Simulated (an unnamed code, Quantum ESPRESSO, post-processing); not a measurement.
# Thickness dependence of 1T-SiSe2, part 5 of 7

Wanted: polarisability and band edges of 1T-SiSe2, layer by layer.

Quantum ESPRESSO 7.5; plane-wave DFT, PBE, PseudoDojo norm-conserving pseudopotentials; geometry by the unnamed code with PAW datasets.

So far. Step 7 (Band structure, 1 layer: no field): Along this path the valence top lies between Γ and M and the conduction bottom at M. Step 13 (Potential by pp.x, 2 layers): The slope in the vacuum is 0.100 eV/Å for an applied 0.10 V/Å, as it should be.

**14. Bands along a path, 2 layers: no field**

Contents of n2.f0.bands.in:

```
&control
  prefix = 'n2.f0.bands'
  outdir = './out'
  pseudo_dir = './pseudo'
  calculation = 'bands'
  tefield = .true.
  dipfield = .true.
/
&system
  ibrav = 0
  nat = 6
  ntyp = 2
  ecutwfc = 78
  ecutrho = 312
  occupations = 'smearing'
  smearing = 'fd'
  degauss = 0.004
  edir = 3
  emaxpos = 0.97
  eopreg = 0.04
  eamp = 0.0
  nbnd = 40
/
&electrons
  conv_thr = 1e-07
  mixing_beta = 0.4
  electron_maxstep = 120
  mixing_mode = 'local-TF'
/
ATOMIC_SPECIES
  Se  78.9710  Se.dojo-sr-pbe-0.4.1-standard.upf
  Si  28.0850  Si.dojo-sr-pbe-0.4.1-standard.upf
CELL_PARAMETERS angstrom
  3.47333844839844 -0.00000000000000 0.00000000000000
  -1.73666922419922 3.00799933225427 0.00000000000000
  0.00000000000000 0.00000000000000 23.91609955620000
ATOMIC_POSITIONS crystal
  Se  0.666666666667 0.333333333333 0.314046113176
  Si  0.000000000000 -0.000000000000 0.374147210003
  Se  0.333333333333 0.666666666667 0.434185066644
  Se  0.666666666667 0.333333333333 0.565814944611
  Si  -0.000000000000 0.000000000000 0.625852764785
  Se  0.333333333333 0.666666666667 0.685953900781
K_POINTS crystal_b
4
  0.0000000000 0.0000000000 0.0000000000 12
  0.5000000000 0.0000000000 0.0000000000 12
  0.3333333333 0.3333333333 0.0000000000 12
  0.0000000000 0.0000000000 0.0000000000 1
```

Command:

```
$ cp -r out/n2.f0.save out/n2.f0.bands.save
$ cp out/n2.f0.xml out/n2.f0.bands.xml
$ OMP_NUM_THREADS=1 mpirun -n 4 pw.x -nk 4 -in n2.f0.bands.in > n2.f0.bands.out
```

Output:

```text
[banner, memory and clock lines left out]
Program PWSCF v.7.5 starts

          URL

     Presently no symmetry can be used with electric field

     Atomic positions and unit cell read from directory:
     ./out/n2.f0.bands.save/

     G-vector sticks info

     bravais-lattice index     =            0
     lattice parameter (alat)  =       6.5637  a.u.
     unit-cell volume          =    1686.2105 (a.u.)^3
     number of atoms/cell      =            6
     number of atomic types    =            2
     number of electrons       =        72.00
     number of Kohn-Sham states=           40
     kinetic-energy cutoff     =      78.0000  Ry
     charge density cutoff     =     312.0000  Ry
     Exchange-correlation= PBE
                           (   1   4   3   4   0   0   0)

     celldm(1)=   6.563658  celldm(2)=   0.000000  celldm(3)=   0.000000
     celldm(4)=   0.000000  celldm(5)=   0.000000  celldm(6)=   0.000000

     crystal axes: (cart. coord. in units of alat)
               a(1) = (   1.000000  -0.000000   0.000000 )
               a(2) = (  -0.500000   0.866025   0.000000 )
               a(3) = (   0.000000   0.000000   6.885623 )

     reciprocal axes: (cart. coord. in units 2 pi/alat)
               b(1) = (  1.000000  0.577350 -0.000000 )
               b(2) = (  0.000000  1.154701 -0.000000 )
               b(3) = ( -0.000000 -0.000000  0.145230 )

     PseudoPot. # 1 for Se read from file:
     ./pseudo/Se.dojo-sr-pbe-0.4.1-standard.upf
     Pseudo is Norm-conserving + core correction, Zval = 16.0
     Generated using ONCVPSP code by D. R. Hamann
     Using radial grid of 1214 points,  6 beta functions with:
                l(1) =   0
                l(2) =   0
                l(3) =   1
                l(4) =   1
                l(5) =   2
                l(6) =   2

     PseudoPot. # 2 for Si read from file:
     ./pseudo/Si.dojo-sr-pbe-0.4.1-standard.upf
     Pseudo is Norm-conserving + core correction, Zval =  4.0
     Generated using ONCVPSP code by D. R. Hamann
     Using radial grid of 1510 points,  6 beta functions with:
                l(1) =   0
                l(2) =   0
                l(3) =   1
                l(4) =   1
                l(5) =   2
                l(6) =   2

     atomic species   valence    mass     pseudopotential
     Se               16.00    78.97100     Se( 1.00)
     Si                4.00    28.08500     Si( 1.00)

     No symmetry found

   Cartesian axes

     site n.     atom                  positions (alat units)
         1        Se     tau(   1) = (   0.5000000   0.2886751   2.1624032  )
         2        Si     tau(   2) = (   0.0000000   0.0000000   2.5762367  )
         3        Se     tau(   3) = (  -0.0000000   0.5773503   2.9896347  )
         4        Se     tau(   4) = (   0.5000000   0.2886751   3.8959885  )
         5        Si     tau(   5) = (   0.0000000   0.0000000   4.3093863  )
         6        Se     tau(   6) = (  -0.0000000   0.5773503   4.7232200  )

     number of k points=    37  Fermi-Dirac smearing, width (Ry)=  0.0040
                       cart. coord. in units 2pi/alat
        k(    1) = (   0.0000000   0.0000000   0.0000000), wk =   0.0540541
        k(    2) = (   0.0416667   0.0240563   0.0000000), wk =   0.0540541
        k(    3) = (   0.0833333   0.0481125   0.0000000), wk =   0.0540541
        k(    4) = (   0.1250000   0.0721688   0.0000000), wk =   0.0540541
        k(    5) = (   0.1666667   0.0962250   0.0000000), wk =   0.0540541
        k(    6) = (   0.2083333   0.1202813   0.0000000), wk =   0.0540541
        k(    7) = (   0.2500000   0.1443376   0.0000000), wk =   0.0540541
        k(    8) = (   0.2916667   0.1683938   0.0000000), wk =   0.0540541
        k(    9) = (   0.3333333   0.1924501   0.0000000), wk =   0.0540541
        k(   10) = (   0.3750000   0.2165064   0.0000000), wk =   0.0540541
        k(   11) = (   0.4166667   0.2405626   0.0000000), wk =   0.0540541
        k(   12) = (   0.4583333   0.2646189   0.0000000), wk =   0.0540541
        k(   13) = (   0.5000000   0.2886751   0.0000000), wk =   0.0540541
        k(   14) = (   0.4861111   0.3127314   0.0000000), wk =   0.0540541
        k(   15) = (   0.4722222   0.3367877   0.0000000), wk =   0.0540541
        k(   16) = (   0.4583333   0.3608439   0.0000000), wk =   0.0540541
        k(   17) = (   0.4444444   0.3849002   0.0000000), wk =   0.0540541
        k(   18) = (   0.4305556   0.4089564   0.0000000), wk =   0.0540541
        k(   19) = (   0.4166667   0.4330127   0.0000000), wk =   0.0540541
        k(   20) = (   0.4027778   0.4570690   0.0000000), wk =   0.0540541
        k(   21) = (   0.3888889   0.4811252   0.0000000), wk =   0.0540541
        k(   22) = (   0.3750000   0.5051815   0.0000000), wk =   0.0540541
        k(   23) = (   0.3611111   0.5292377   0.0000000), wk =   0.0540541
        k(   24) = (   0.3472222   0.5532940   0.0000000), wk =   0.0540541
        k(   25) = (   0.3333333   0.5773503   0.0000000), wk =   0.0540541
        k(   26) = (   0.3055556   0.5292377   0.0000000), wk =   0.0540541
        k(   27) = (   0.2777778   0.4811252   0.0000000), wk =   0.0540541
        k(   28) = (   0.2500000   0.4330127   0.0000000), wk =   0.0540541
        k(   29) = (   0.2222222   0.3849002   0.0000000), wk =   0.0540541
        k(   30) = (   0.1944444   0.3367877   0.0000000), wk =   0.0540541
        k(   31) = (   0.1666667   0.2886751   0.0000000), wk =   0.0540541
        k(   32) = (   0.1388889   0.2405626   0.0000000), wk =   0.0540541
        k(   33) = (   0.1111111   0.1924501   0.0000000), wk =   0.0540541
        k(   34) = (   0.0833333   0.1443376   0.0000000), wk =   0.0540541
        k(   35) = (   0.0555556   0.0962250   0.0000000), wk =   0.0540541
        k(   36) = (   0.0277778   0.0481125   0.0000000), wk =   0.0540541
        k(   37) = (   0.0000000   0.0000000   0.0000000), wk =   0.0540541

     Dense  grid:   156987 G-vectors     FFT dimensions: (  40,  40, 256)

     The potential is recalculated from file :
     ./out/n2.f0.bands.save/charge-density

     Adding external electric field

     Computed dipole along edir(3) :
        Dipole                0.0000 Ry au,          0.0001 Debye
        Dipole field          0.0000 Ry au,

        Potential amp.       -0.0000 Ry
        Total length         43.3871 bohr

     Starting wfcs are   44 randomized atomic wfcs

     Band Structure Calculation
     Davidson diagonalization with overlap

     ethr =  1.39E-10,  avg # of iterations = 48.2

     End of band structure calculation

          k = 0.0000 0.0000 0.0000 ( 19609 PWs)   bands (ev):

[...]
-6.4365  -6.4037  -3.9371  -3.7437  -2.6489  -2.5242  -1.6979  -1.6294
     0.0107   0.2199   0.4489   0.7047   3.3610   3.4116   6.4950   6.6500

          k = 0.4028 0.4571 0.0000 ( 19578 PWs)   bands (ev):

   -45.5446 -45.5444 -45.5434 -45.5432 -45.5269 -45.5265 -45.5257 -45.5253
   -45.4942 -45.4940 -45.4938 -45.4936 -45.4773 -45.4771 -45.4734 -45.4731
   -45.4730 -45.4726 -45.4554 -45.4550 -10.9329 -10.8936 -10.5915 -10.5718
    -6.4507  -6.4338  -3.8400  -3.6456  -2.8800  -2.7296  -1.8623  -1.8352
    -0.1111   0.2231   0.4273   0.7214   3.4372   3.6295   6.6386   6.6447

          k = 0.3889 0.4811 0.0000 ( 19592 PWs)   bands (ev):

   -45.5445 -45.5443 -45.5435 -45.5433 -45.5268 -45.5264 -45.5258 -45.5254
   -45.4942 -45.4940 -45.4939 -45.4937 -45.4773 -45.4771 -45.4734 -45.4731
   -45.4730 -45.4727 -45.4554 -45.4550 -10.8731 -10.8377 -10.5683 -10.5525
    -6.4725  -6.4712  -3.7303  -3.5342  -3.0691  -2.8948  -2.1123  -2.0165
    -0.1698   0.2276   0.4241   0.7287   3.4442   3.7871   6.5406   6.7668

          k = 0.3750 0.5052 0.0000 ( 19603 PWs)   bands (ev):

   -45.5444 -45.5442 -45.5436 -45.5434 -45.5267 -45.5263 -45.5260 -45.5255
   -45.4942 -45.4940 -45.4939 -45.4937 -45.4772 -45.4771 -45.4734 -45.4732
   -45.4730 -45.4728 -45.4554 -45.4549 -10.8100 -10.7793 -10.5537 -10.5427
    -6.5126  -6.5002  -3.6103  -3.4112  -3.2099  -3.0148  -2.3636  -2.2267
    -0.1721   0.2207   0.4395   0.7231   3.4102   3.8835   6.4991   6.8195

          k = 0.3611 0.5292 0.0000 ( 19575 PWs)   bands (ev):

   -45.5442 -45.5440 -45.5437 -45.5435 -45.5266 -45.5261 -45.5260 -45.5256
   -45.4942 -45.4940 -45.4939 -45.4937 -45.4772 -45.4770 -45.4734 -45.4732
   -45.4729 -45.4728 -45.4554 -45.4549 -10.7455 -10.7205 -10.5520 -10.5470
    -6.5522  -6.5295  -3.4860  -3.3012  -3.2800  -3.0883  -2.5995  -2.4435
    -0.1311   0.1880   0.4772   0.7011   3.3639   3.9295   6.5171   6.8358

          k = 0.3472 0.5533 0.0000 ( 19567 PWs)   bands (ev):

   -45.5441 -45.5439 -45.5438 -45.5436 -45.5264 -45.5261 -45.5260 -45.5257
   -45.4942 -45.4940 -45.4939 -45.4938 -45.4772 -45.4770 -45.4734 -45.4732
   -45.4729 -45.4728 -45.4554 -45.4549 -10.6822 -10.6643 -10.5693 -10.5674
    -6.5821  -6.5533  -3.3753  -3.3408  -3.1589  -3.1177  -2.7929  -2.6364
    -0.0588   0.1251   0.5332   0.6603   3.3271   3.9433   6.5874   6.7982

          k = 0.3333 0.5774 0.0000 ( 19563 PWs)   bands (ev):

   -45.5440 -45.5439 -45.5438 -45.5437 -45.5264 -45.5262 -45.5259 -45.5257
   -45.4942 -45.4940 -45.4938 -45.4938 -45.4772 -45.4770 -45.4733 -45.4732
   -45.4729 -45.4728 -45.4554 -45.4549 -10.6304 -10.6302 -10.5966 -10.5962
    -6.5939  -6.5632  -3.3363  -3.3363  -3.1089  -3.1089  -2.8775  -2.7293
     0.0350   0.0350   0.5999   0.6000   3.3131   3.9442   6.6982   6.6983

          k = 0.3056 0.5292 0.0000 ( 19575 PWs)   bands (ev):

   -45.5442 -45.5440 -45.5437 -45.5435 -45.5265 -45.5261 -45.5261 -45.5256
   -45.4942 -45.4940 -45.4939 -45.4937 -45.4772 -45.4771 -45.4734 -45.4732
   -45.4729 -45.4728 -45.4554 -45.4549 -10.7892 -10.7616 -10.5236 -10.5142
    -6.5349  -6.5097  -3.5295  -3.3394  -3.2033  -2.9988  -2.6477  -2.4818
    -0.1998   0.2440   0.4444   0.7389   3.3720   3.9614   6.3959   6.9763

          k = 0.2778 0.4811 0.0000 ( 19571 PWs)   bands (ev):

   -45.5444 -45.5442 -45.5436 -45.5434 -45.5267 -45.5263 -45.5259 -45.5255
   -45.4942 -45.4940 -45.4939 -45.4937 -45.4773 -45.4771 -45.4734 -45.4731
   -45.4729 -45.4727 -45.4554 -45.4550 -11.0543 -11.0110 -10.4878 -10.4540
    -6.3445  -6.3294  -3.6936  -3.5269  -2.9786  -2.8180  -2.2533  -2.0782
    -0.4411   0.1666   0.5583   0.8501   3.5325   4.0314   6.1230   6.8314

          k = 0.2500 0.4330 0.0000 ( 19603 PWs)   bands (ev):

   -45.5446 -45.5444 -45.5436 -45.5434 -45.5270 -45.5265 -45.5259 -45.5255
   -45.4942 -45.4940 -45.4938 -45.4936 -45.4773 -45.4772 -45.4734 -45.4731
   -45.4729 -45.4727 -45.4555 -45.4551 -11.3870 -11.3318 -10.5120 -10.4508
    -6.0327  -6.0238  -3.6992  -3.5601  -2.7005  -2.6454  -1.8103  -1.6279
    -0.5872  -0.0257   0.8012   0.9017   3.7504   4.1387   5.9802   6.5059

          k = 0.2222 0.3849 0.0000 ( 19605 PWs)   bands (ev):

   -45.5448 -45.5446 -45.5436 -45.5435 -45.5271 -45.5267 -45.5260 -45.5255
   -45.4941 -45.4940 -45.4938 -45.4935 -45.4775 -45.4773 -45.4733 -45.4730
   -45.4729 -45.4726 -45.4556 -45.4552 -11.7509 -11.6876 -10.5971 -10.5085
    -5.6371  -5.6229  -3.5296  -3.4161  -2.5481  -2.4309  -1.3475  -1.1535
    -0.5418  -0.1221   0.8814   1.0101   3.9766   4.2468   5.9893   6.2878

          k = 0.1944 0.3368 0.0000 ( 19601 PWs)   bands (ev):

   -45.5449 -45.5447 -45.5438 -45.5436 -45.5273 -45.5268 -45.5261 -45.5257
   -45.4940 -45.4939 -45.4937 -45.4935 -45.4776 -45.4774 -45.4733 -45.4730
   -45.4728 -45.4725 -45.4557 -45.4553 -12.1153 -12.0469 -10.7309 -10.6178
    -5.2186  -5.1732  -3.1955  -3.1006  -2.5006  -2.2109  -0.8928  -0.6765
    -0.2909  -0.0481   0.8072   1.1554   4.1743   4.3300   6.1044   6.1932

          k = 0.1667 0.2887 0.0000 ( 19617 PWs)   bands (ev):

   -45.5450 -45.5449 -45.5440 -45.5438 -45.5274 -45.5269 -45.5263 -45.5259
   -45.4940 -45.4938 -45.4936 -45.4934 -45.4777 -45.4775 -45.4732 -45.4729
   -45.4728 -45.4725 -45.4559 -45.4555 -12.4583 -12.3867 -10.8935 -10.7603
    -4.8668  -4.7401  -2.7276  -2.6330  -2.3615  -2.0093  -0.4906  -0.2217
     0.0873   0.2022   0.7307   1.2302   4.3349   4.3922   6.1847   6.2073

          k = 0.1389 0.2406 0.0000 ( 19577 PWs)   bands (ev):

   -45.5451 -45.5449 -45.5442 -45.5440 -45.5274 -45.5270 -45.5265 -45.5261
   -45.4938 -45.4937 -45.4936 -45.4934 -45.4779 -45.4777 -45.4731 -45.4729
   -45.4726 -45.4724 -45.4561 -45.4556 -12.7651 -12.6915 -11.0641 -10.9153
    -4.6694  -4.4037  -2.1849  -2.0406  -1.9664  -1.7169  -0.2225   0.1847
     0.5002   0.5533   0.7436   1.2529   4.4633   4.4815   6.1832   6.1897

          k = 0.1111 0.1925 0.0000 ( 19573 PWs)   bands (ev):

   -45.5451 -45.5450 -45.5445 -45.5443 -45.5275 -45.5270 -45.5268 -45.5264
   -45.4938 -45.4936 -45.4935 -45.4933 -45.4780 -45.4778 -45.4730 -45.4728
   -45.4726 -45.4724 -45.4562 -45.4558 -13.0257 -12.9508 -11.2248 -11.0646
    -4.6263  -4.2134  -1.5719  -1.3585  -1.3272  -1.2432  -0.1437   0.5066
     0.8598   0.9072   0.9217   1.2655   4.5771   4.6427   6.0836   6.1305

          k = 0.0833 0.1443 0.0000 ( 19567 PWs)   bands (ev):

   -45.5451 -45.5450 -45.5447 -45.5446 -45.5275 -45.5271 -45.5270 -45.5266
   -45.4937 -45.4936 -45.4934 -45.4933 -45.4782 -45.4780 -45.4729 -45.4728
   -45.4725 -45.4724 -45.4564 -45.4559 -13.2337 -13.1581 -11.3620 -11.1937
    -4.6654  -4.1446  -0.8737  -0.6517  -0.6105  -0.5759  -0.1329   0.6975
     1.1003   1.1881   1.1908   1.3208   4.7313   4.7725   5.9436   5.9956

          k = 0.0556 0.0962 0.0000 ( 19593 PWs)   bands (ev):

   -45.5452 -45.5450 -45.5450 -45.5448 -45.5275 -45.5273 -45.5271 -45.5269
   -45.4936 -45.4935 -45.4933 -45.4932 -45.4783 -45.4781 -45.4728 -45.4728
   -45.4724 -45.4723 -45.4565 -45.4561 -13.3848 -13.3088 -11.4661 -11.2925
    -4.7247  -4.1385  -0.4360   0.0403   0.0560   0.1635   0.2414   0.7680
     1.2754   1.3470   1.3725   1.4187   4.6073   4.8007   5.7787   5.8368

          k = 0.0278 0.0481 0.0000 ( 19599 PWs)   bands (ev):

   -45.5452 -45.5451 -45.5450 -45.5449 -45.5275 -45.5274 -45.5271 -45.5270
   -45.4935 -45.4935 -45.4932 -45.4932 -45.4784 -45.4781 -45.4728 -45.4728
   -45.4723 -45.4723 -45.4566 -45.4561 -13.4765 -13.4002 -11.5309 -11.3543
    -4.7702  -4.1501  -0.4179   0.6339   0.7318   0.8087   0.8448   0.8591
     1.3586   1.3842   1.4265   1.4500   4.1425   4.5874   5.4662   5.4986

          k = 0.0000 0.0000 0.0000 ( 19609 PWs)   bands (ev):

   -45.5452 -45.5452 -45.5450 -45.5450 -45.5275 -45.5275 -45.5270 -45.5270
   -45.4935 -45.4935 -45.4932 -45.4932 -45.4784 -45.4782 -45.4728 -45.4728
   -45.4723 -45.4723 -45.4566 -45.4562 -13.5072 -13.4308 -11.5529 -11.3753
    -4.7869  -4.1563  -0.4265   0.7190   1.1378   1.1378   1.1684   1.1684
     1.3135   1.3135   1.3571   1.3571   3.8863   4.4095   5.2504   5.2930

     XML data file, pseudopotentials, collected wavefunctions

```

Numbers from this step:

```
dipole along the normal              : 2.08e-5 e·Å
valence top, on the run's zero       : 1.697 eV
conduction bottom, on the run's zero : 2.090 eV
gap by band count                    : 0.3924 eV
```

Band numbers count within the set of bands kept for display. The electronic bands at the labelled points (eV, zero at the highest filled level of the SCF mesh; v1 is the highest filled band, c1 the lowest empty one):

```csv
point,v4,v3,v2,v1,c1,c2,c3,c4
Γ,-0.37,-0.37,-0.33,-0.33,2.20,2.72,3.56,3.61
halfway,-1.60,-0.78,-0.29,-0.16,1.78,2.02,4.39,4.68
M,-1.49,-1.24,-0.76,-0.61,0.40,0.56,4.04,4.22
halfway,-1.68,-1.47,-1.24,-0.98,1.67,1.72,4.81,4.96
K,-1.65,-1.65,-1.09,-1.09,1.63,2.26,5.01,5.01
halfway,-1.60,-1.48,-0.96,-0.46,2.65,2.71,4.50,4.52
Γ,-0.37,-0.37,-0.33,-0.33,2.20,2.72,3.56,3.61
```

Along this path the valence top lies between Γ and M and the conduction bottom at M.

**15. Polarisability from the dipole between 0 and 0.1 V/A, 2 layers**

Numbers from this step:

```
polarisability a cell      : 8.704 Å³
sheet polarisability 4πα/A : 10.47 Å
```

Change of the potential energy, second field less first against z:

```csv
z (Å),"change of the potential energy, second field less first (eV)"
0.0,-0.336
0.5,-0.622
1.0,-0.572
1.5,-0.522
2.0,-0.472
2.5,-0.422
3.0,-0.372
3.5,-0.322
4.0,-0.272
4.5,-0.223
5.0,-0.174
5.5,-0.128
6.0,-0.0875
6.5,-0.0588
7.0,-0.0447
7.5,-0.0389
8.0,-0.0379
8.5,-0.0377
9.0,-0.0325
9.5,-0.0281
10.0,-0.0282
10.5,-0.0270
11.0,-0.0228
11.5,-0.0134
12.0,0.00131
12.5,0.0154
13.0,0.0236
13.5,0.0271
14.0,0.0277
14.5,0.0281
15.0,0.0332
15.5,0.0375
16.0,0.0370
16.5,0.0387
17.0,0.0456
17.5,0.0623
18.0,0.0937
18.5,0.136
19.0,0.183
19.5,0.232
20.0,0.281
20.5,0.331
21.0,0.381
21.5,0.431
22.0,0.481
22.5,0.531
23.0,0.581
23.5,0.207
```

(Part 5 of 7 ends here.)

[Logs are printed without paths, hosts, clocks, repeated set-up lines and the standing remarks that a program may print on its own settings, such as how far it seeks lower states.]

[Hosts, paths, dates, database ids (printed as entryN), source tags and the programs' standing remarks are cut or masked in the printed files.]

[Maps of the electrostatic potential energy from the unnamed code leave out the sawtooth potential of an applied field or a dipole correction, so their vacuum need not be flat; planar profiles and work functions include it.]
